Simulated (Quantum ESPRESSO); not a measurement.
# BeCdO2 (invented, CuAu-ordered zincblende type): band edges, effective masses and transport, part 2 of 7

Wanted: the gap, valleys, effective masses and constant-relaxation-time transport of BeCdO2 (invented, CuAu-ordered zincblende type).

Quantum ESPRESSO 7.5; DFT PBE, scalar-relativistic, plane waves, GBRV ultrasoft pseudopotentials.

So far, gap on the ground-state mesh (eV): step 2 (a first look on a coarse mesh) 0.812.

## 3. Relaxation

Band edges move by tens of meV for each per cent of volume, so cell and ions are relaxed before anything is read from the bands.

relax.in reads:

```
 &control
    calculation='vc-relax',
    prefix='x',
    outdir='./tmp',
    pseudo_dir='./pseudo',
    tprnfor=.true.,
    tstress=.true.,
    forc_conv_thr=2.0d-05,
    etot_conv_thr=1.0d-07,
    nstep=40,
 /
 &system
    ibrav=0,
    nat=4,
    ntyp=3,
    ecutwfc=45.0,
    ecutrho=270.0,
    occupations='fixed',
    nbnd=16,
 /
 &electrons
    conv_thr=1.0d-11,
    mixing_beta=0.7,
    electron_maxstep=100,
 /
 &ions
 /
 &cell
    press_conv_thr=0.1,
 /
ATOMIC_SPECIES
 Be      9.0122  Be.upf
 Cd    112.4140  Cd.upf
 O      15.9990  O.upf
CELL_PARAMETERS angstrom
     3.223530000    0.000000000    0.000000000
     0.000000000    3.223530000    0.000000000
     0.000000000    0.000000000    4.558760000
ATOMIC_POSITIONS crystal
 Be     0.000000000   0.000000000   0.000000000
 Cd     0.500000000   0.500000000   0.500000000
 O      0.000000000   0.500000000   0.250000000
 O      0.500000000   0.000000000   0.750000000
K_POINTS automatic
 8 8 6 0 0 0
```

Launch:

```console
$ OMP_NUM_THREADS=1 mpirun -n 4 pw.x -nk 4 -in relax.in > relax.out
```

Log:

```text
[banner, memory and clock lines left out]
Program PWSCF v.7.5

     Message from routine setup:
     using ibrav=0 with symmetry is DISCOURAGED, use correct ibrav instead

     G-vector sticks info

     bravais-lattice index     =            0
     lattice parameter (alat)  =       6.0916  a.u.
     unit-cell volume          =     319.6736 (a.u.)^3
     number of atoms/cell      =            4
     number of atomic types    =            3
     number of electrons       =        28.00
     number of Kohn-Sham states=           16
     kinetic-energy cutoff     =      45.0000  Ry
     charge density cutoff     =     270.0000  Ry
     scf convergence threshold =      1.0E-11
     mixing beta               =       0.7000
     number of iterations used =            8  plain     mixing
     energy convergence thresh.=      1.0E-07
     force convergence thresh. =      2.0E-05
     press convergence thresh. =      1.0E-01
     Exchange-correlation= SLA  PW   PBE  PBE
                           (   1   4   3   4   0   0   0)
     nstep                     =           40

     celldm(1)=   6.091589  celldm(2)=   0.000000  celldm(3)=   0.000000
     celldm(4)=   0.000000  celldm(5)=   0.000000  celldm(6)=   0.000000

     crystal axes: (cart. coord. in units of alat)
               a(1) = (   1.000000   0.000000   0.000000 )
               a(2) = (   0.000000   1.000000   0.000000 )
               a(3) = (   0.000000   0.000000   1.414214 )

     reciprocal axes: (cart. coord. in units 2 pi/alat)
               b(1) = (  1.000000  0.000000  0.000000 )
               b(2) = (  0.000000  1.000000  0.000000 )
               b(3) = (  0.000000  0.000000  0.707107 )

     PseudoPot. # 1 for Be read from file:
     ./pseudo/Be.upf
     Pseudo is Ultrasoft, Zval =  4.0
     Using radial grid of  769 points,  6 beta functions with:
                l(1) =   0
                l(2) =   0
                l(3) =   0
                l(4) =   1
                l(5) =   1
                l(6) =   2
     Q(r) pseudized with 10 coefficients,  rinner =    1.000   1.000   1.000
                                                       1.000   1.000

     PseudoPot. # 2 for Cd read from file:
     ./pseudo/Cd.upf
     Pseudo is Ultrasoft + core correction, Zval = 12.0
     Using radial grid of  889 points,  6 beta functions with:
                l(1) =   0
                l(2) =   0
                l(3) =   1
                l(4) =   1
                l(5) =   2
                l(6) =   2
     Q(r) pseudized with  6 coefficients,  rinner =    1.000   1.000   1.000
                                                       1.000   1.000

     PseudoPot. # 3 for O  read from file:
     ./pseudo/O.upf
     Pseudo is Ultrasoft + core correction, Zval =  6.0
     Using radial grid of  737 points,  5 beta functions with:
                l(1) =   0
                l(2) =   0
                l(3) =   1
                l(4) =   1
[...]
Q(r) pseudized with  8 coefficients,  rinner =    0.900   0.900   0.900
                                                       0.900   0.900

     atomic species   valence    mass     pseudopotential
     Be                4.00     9.01220     Be( 1.00)
     Cd               12.00   112.41400     Cd( 1.00)
     O                 6.00    15.99900     O ( 1.00)

      8 Sym. Ops. (no inversion) found

   Cartesian axes

     site n.     atom                  positions (alat units)
         1        Be     tau(   1) = (   0.0000000   0.0000000   0.0000000  )
         2        Cd     tau(   2) = (   0.5000000   0.5000000   0.7071068  )
         3        O      tau(   3) = (   0.0000000   0.5000000   0.3535534  )
         4        O      tau(   4) = (   0.5000000   0.0000000   1.0606602  )

     number of k points=    60
                       cart. coord. in units 2pi/alat
        k(    1) = (   0.0000000   0.0000000   0.0000000), wk =   0.0052083
        k(    2) = (   0.0000000   0.0000000   0.1178511), wk =   0.0104167
        k(    3) = (   0.0000000   0.0000000   0.2357023), wk =   0.0104167
        k(    4) = (   0.0000000   0.0000000  -0.3535534), wk =   0.0052083
        k(    5) = (   0.0000000   0.1250000   0.0000000), wk =   0.0208333
        k(    6) = (   0.0000000   0.1250000   0.1178511), wk =   0.0416667
        k(    7) = (   0.0000000   0.1250000   0.2357023), wk =   0.0416667
        k(    8) = (   0.0000000   0.1250000  -0.3535534), wk =   0.0208333
        k(    9) = (   0.0000000   0.2500000   0.0000000), wk =   0.0208333
        k(   10) = (   0.0000000   0.2500000   0.1178511), wk =   0.0416667
        k(   11) = (   0.0000000   0.2500000   0.2357023), wk =   0.0416667
        k(   12) = (   0.0000000   0.2500000  -0.3535534), wk =   0.0208333
        k(   13) = (   0.0000000   0.3750000   0.0000000), wk =   0.0208333
        k(   14) = (   0.0000000   0.3750000   0.1178511), wk =   0.0416667
        k(   15) = (   0.0000000   0.3750000   0.2357023), wk =   0.0416667
        k(   16) = (   0.0000000   0.3750000  -0.3535534), wk =   0.0208333
[...]
Dense  grid:    24005 G-vectors     FFT dimensions: (  32,  32,  45)

     Smooth grid:    12949 G-vectors     FFT dimensions: (  27,  27,  40)

     Check: negative core charge=   -0.000001

     Initial potential from superposition of free atoms

     starting charge      27.4998, renormalised to      28.0000

     negative rho (up, down):  2.131E-02 0.000E+00
     Starting wfcs are   22 randomized atomic wfcs

     per-process dynamical memory:    36.6 Mb

     Self-consistent Calculation

     iteration #  1     ecut=    45.00 Ry     beta= 0.70
     Davidson diagonalization with overlap
     ethr =  1.00E-02,  avg # of iterations =  2.0

     negative rho (up, down):  2.141E-02 0.000E+00

     total energy              =    -207.31297145 Ry
     estimated scf accuracy    <       0.52285876 Ry

     iteration #  2     ecut=    45.00 Ry     beta= 0.70
     Davidson diagonalization with overlap
     ethr =  1.87E-03,  avg # of iterations =  3.0

     negative rho (up, down):  2.178E-02 0.000E+00

     total energy              =    -207.41426205 Ry
     estimated scf accuracy    <       0.86199424 Ry

     iteration #  3     ecut=    45.00 Ry     beta= 0.70
     Davidson diagonalization with overlap
     ethr =  1.87E-03,  avg # of iterations =  2.0

     negative rho (up, down):  2.201E-02 0.000E+00

     total energy              =    -207.56396108 Ry
     estimated scf accuracy    <       0.00380881 Ry

     iteration #  4     ecut=    45.00 Ry     beta= 0.70
     Davidson diagonalization with overlap
[...]
Dense  grid:    22337 G-vectors     FFT dimensions: (  30,  30,  50)

     Smooth grid:    12143 G-vectors     FFT dimensions: (  25,  25,  40)

     Check: negative core charge=   -0.000002

     Initial potential from superposition of free atoms

     starting charge      27.4998, renormalised to      28.0000

[...]
Starting wfcs are   22 randomized atomic wfcs

     per-process dynamical memory:    52.1 Mb

     Self-consistent Calculation

[...]
total energy              =    -207.76209124 Ry
[...]
iteration #  6     ecut=    45.00 Ry     beta= 0.70
     Davidson diagonalization with overlap
     ethr =  1.00E-06,  avg # of iterations =  2.0

[...]
total energy              =    -207.76210501 Ry
     estimated scf accuracy    <       0.00004430 Ry

     iteration #  7     ecut=    45.00 Ry     beta= 0.70
     Davidson diagonalization with overlap
     ethr =  1.58E-07,  avg # of iterations =  3.0

[...]
total energy              =    -207.76211509 Ry
     estimated scf accuracy    <       0.00000139 Ry

     iteration #  8     ecut=    45.00 Ry     beta= 0.70
     Davidson diagonalization with overlap
     ethr =  4.96E-09,  avg # of iterations =  5.8

     negative rho (up, down):  2.226E-02 0.000E+00

     total energy              =    -207.76211684 Ry
     estimated scf accuracy    <       0.00000035 Ry

     iteration #  9     ecut=    45.00 Ry     beta= 0.70
     Davidson diagonalization with overlap
     ethr =  1.25E-09,  avg # of iterations =  2.0

     negative rho (up, down):  2.226E-02 0.000E+00

     total energy              =    -207.76211687 Ry
     estimated scf accuracy    <       0.00000003 Ry

     iteration # 10     ecut=    45.00 Ry     beta= 0.70
     Davidson diagonalization with overlap
     ethr =  9.61E-11,  avg # of iterations =  3.2

     negative rho (up, down):  2.226E-02 0.000E+00

     total energy              =    -207.76211688 Ry
     estimated scf accuracy    <          3.1E-10 Ry

     iteration # 11     ecut=    45.00 Ry     beta= 0.70
     Davidson diagonalization with overlap
     ethr =  1.10E-12,  avg # of iterations =  6.0

     negative rho (up, down):  2.226E-02 0.000E+00

     total energy              =    -207.76211688 Ry
     estimated scf accuracy    <          2.2E-11 Ry

     iteration # 12     ecut=    45.00 Ry     beta= 0.70
     Davidson diagonalization with overlap
     ethr =  1.00E-13,  avg # of iterations =  2.7

     negative rho (up, down):  2.226E-02 0.000E+00

     total energy              =    -207.76211688 Ry
     estimated scf accuracy    <          1.2E-11 Ry

     iteration # 13     ecut=    45.00 Ry     beta= 0.70
     Davidson diagonalization with overlap
     ethr =  1.00E-13,  avg # of iterations =  1.4

     negative rho (up, down):  2.226E-02 0.000E+00

     End of self-consistent calculation

[...]
k = 0.0000 0.2673-0.3310 (  1516 PWs)   bands (ev):

[...]
k = 0.0000 0.4009-0.3310 (  1514 PWs)   bands (ev):

[...]
k =-0.0000-0.5346 0.0000 (  1508 PWs)   bands (ev):

[...]
k =-0.0000-0.5346 0.1103 (  1524 PWs)   bands (ev):

[...]
k =-0.0000-0.5346 0.2206 (  1528 PWs)   bands (ev):

[...]
k =-0.0000-0.5346-0.3310 (  1512 PWs)   bands (ev):

[...]
k = 0.1336 0.1336-0.3310 (  1532 PWs)   bands (ev):

[...]
k = 0.1336 0.2673-0.3310 (  1526 PWs)   bands (ev):

[...]
k = 0.1336 0.4009-0.3310 (  1512 PWs)   bands (ev):

[...]
k = 0.1336-0.5346 0.1103 (  1526 PWs)   bands (ev):

[...]
k = 0.1336-0.5346 0.2206 (  1522 PWs)   bands (ev):

[...]
k = 0.1336-0.5346-0.3310 (  1512 PWs)   bands (ev):

[...]
k = 0.2673 0.2673 0.1103 (  1524 PWs)   bands (ev):

[...]
k = 0.2673 0.2673 0.2206 (  1531 PWs)   bands (ev):

[...]
k = 0.2673 0.2673-0.3310 (  1526 PWs)   bands (ev):

[...]
k = 0.2673 0.4009 0.0000 (  1531 PWs)   bands (ev):

[...]
k = 0.2673 0.4009 0.1103 (  1525 PWs)   bands (ev):

[...]
k = 0.2673 0.4009 0.2206 (  1536 PWs)   bands (ev):

[...]
k = 0.2673 0.4009-0.3310 (  1532 PWs)   bands (ev):

[...]
k = 0.2673-0.5346 0.0000 (  1532 PWs)   bands (ev):

[...]
k = 0.2673-0.5346 0.1103 (  1528 PWs)   bands (ev):

[...]
k = 0.2673-0.5346 0.2206 (  1530 PWs)   bands (ev):

[...]
k = 0.2673-0.5346-0.3310 (  1536 PWs)   bands (ev):

[...]
k = 0.4009 0.4009 0.0000 (  1520 PWs)   bands (ev):

[...]
k = 0.4009 0.4009 0.1103 (  1520 PWs)   bands (ev):

[...]
k = 0.4009 0.4009 0.2206 (  1536 PWs)   bands (ev):

[...]
k = 0.4009 0.4009-0.3310 (  1546 PWs)   bands (ev):

[...]
k = 0.4009-0.5346 0.0000 (  1524 PWs)   bands (ev):

[...]
k = 0.4009-0.5346 0.1103 (  1522 PWs)   bands (ev):

[...]
k = 0.4009-0.5346 0.2206 (  1538 PWs)   bands (ev):

[...]
k = 0.4009-0.5346-0.3310 (  1556 PWs)   bands (ev):

[...]
k =-0.5346-0.5346 0.0000 (  1528 PWs)   bands (ev):

   -90.0506  -8.9450  -8.9450  -0.1591   0.5882   0.5882   0.6991   1.5082
     3.5310   4.5515   4.7417   5.7278   5.7278   6.1739  12.8306  12.8306

          k =-0.5346-0.5346 0.1103 (  1532 PWs)   bands (ev):

   -90.0506  -8.9471  -8.9471  -0.1413   0.6398   0.6398   0.7534   1.5053
     3.4083   4.6392   4.6563   5.5587   5.5587   6.1611  13.2070  13.2070

          k =-0.5346-0.5346 0.2206 (  1528 PWs)   bands (ev):

   -90.0506  -8.9512  -8.9512  -0.1044   0.7493   0.7493   0.8719   1.4969
     3.2068   4.4265   4.8204   5.2358   5.2358   6.1402  14.0785  14.0785

          k =-0.5346-0.5346-0.3310 (  1528 PWs)   bands (ev):

   -90.0506  -8.9533  -8.9533  -0.0853   0.8078   0.8078   0.9374   1.4908
     3.1188   4.3158   4.8890   5.0794   5.0794   6.1315  14.6430  14.6430

     highest occupied, lowest unoccupied level (ev):     7.7038    8.5999

!    total energy              =    -207.76211688 Ry
     estimated scf accuracy    <          7.1E-14 Ry

     The total energy is the sum of the following terms:
     one-electron contribution =     -49.86608434 Ry
     hartree contribution      =      42.76542067 Ry
     xc contribution           =     -59.19713018 Ry
     ewald contribution        =    -141.46432303 Ry

     convergence has been achieved in  13 iterations

     negative rho (up, down):  2.226E-02 0.000E+00

     Forces acting on atoms (cartesian axes, Ry/au):

     atom    1 type  1   force =     0.00000000    0.00000000    0.00000000
     atom    2 type  2   force =     0.00000000    0.00000000    0.00000000
     atom    3 type  3   force =     0.00000000    0.00000000   -0.00000851
     atom    4 type  3   force =     0.00000000    0.00000000    0.00000851

     Total force =     0.000012     Total SCF correction =     0.000000

     Computing stress (Cartesian axis) and pressure

     negative rho (up, down):  2.226E-02 0.000E+00
          total   stress  (Ry/bohr**3)                   (kbar)     P=        3.00
   0.00002484   0.00000000   0.00000000            3.65        0.00        0.00
   0.00000000   0.00002484   0.00000000            0.00        3.65        0.00
   0.00000000   0.00000000   0.00001154            0.00        0.00        1.70

     XML data file, charge density, pseudopotentials, collected wavefunctions
```

Elapsed: 85 s, on 4 MPI ranks of Arm Neoverse V2, shared host; peak memory 0.08 GiB; 5.7 min of CPU time.

Step by step:

| step | energy less that of the first step (eV) | largest force (eV/Å) | volume (Å³) |
| --- | --- | --- | --- |
| 1 | 0.0000 | 6.7718 | 47.37 |
| 2 | -1.4809 | 3.1803 | 51.61 |
| 3 | -2.2035 | 1.2934 | 50.30 |
| 4 | -2.5308 | 0.8457 | 46.23 |
| 5 | -2.5802 | 0.3437 | 45.77 |
| 6 | -2.6139 | 0.0654 | 44.36 |
| 7 | -2.6251 | 0.0655 | 44.15 |
| 8 | -2.6376 | 0.0503 | 44.10 |
| 9 | -2.6488 | 0.0280 | 44.13 |
| 10 | -2.6510 | 0.0025 | 44.23 |
| 11 | -2.6510 | 0.0007 | 44.26 |
| 12 | -2.6510 | 0.0002 | 44.27 |
| 13 | -2.6433 | 0.0002 | 44.27 |

```
conventional cell, symmetrised  before  after  change
                         a (Å)   3.224  3.015  -6.5 %
                         b (Å)   3.224  3.015  -6.5 %
                         c (Å)   4.559  4.870  +6.8 %
              volume (Å³/atom)   11.84  11.07  -6.6 %
```

The atoms that moved most (Å, as changes of fractional coordinates times the final cell):

```
atom     dx     dy      dz  length
  O4  0.000  0.000   0.383   0.383
  O3  0.000  0.000  -0.383   0.383
```

This step gave:

* free energy: -2826.7476 eV
* energy per atom: -706.6869 eV
* volume per atom: 11.07 Å³
* pressure: 0.3 GPa
* gap on the ground-state mesh: 0.8961 eV

The relaxation ends with a largest force of 2.2e-4 eV/Å.

(Part 2 of 7 ends here.)

[Launcher and loader lines and one remark on files are left out of these logs.]

[Logs are printed without paths, hosts, clocks, repeated set-up lines and the standing remarks that a program may print on its own settings, such as how far it seeks lower states.]

[Hosts, paths, dates, database ids (printed as entryN), source tags and the programs' standing remarks are cut or masked in the printed files.]
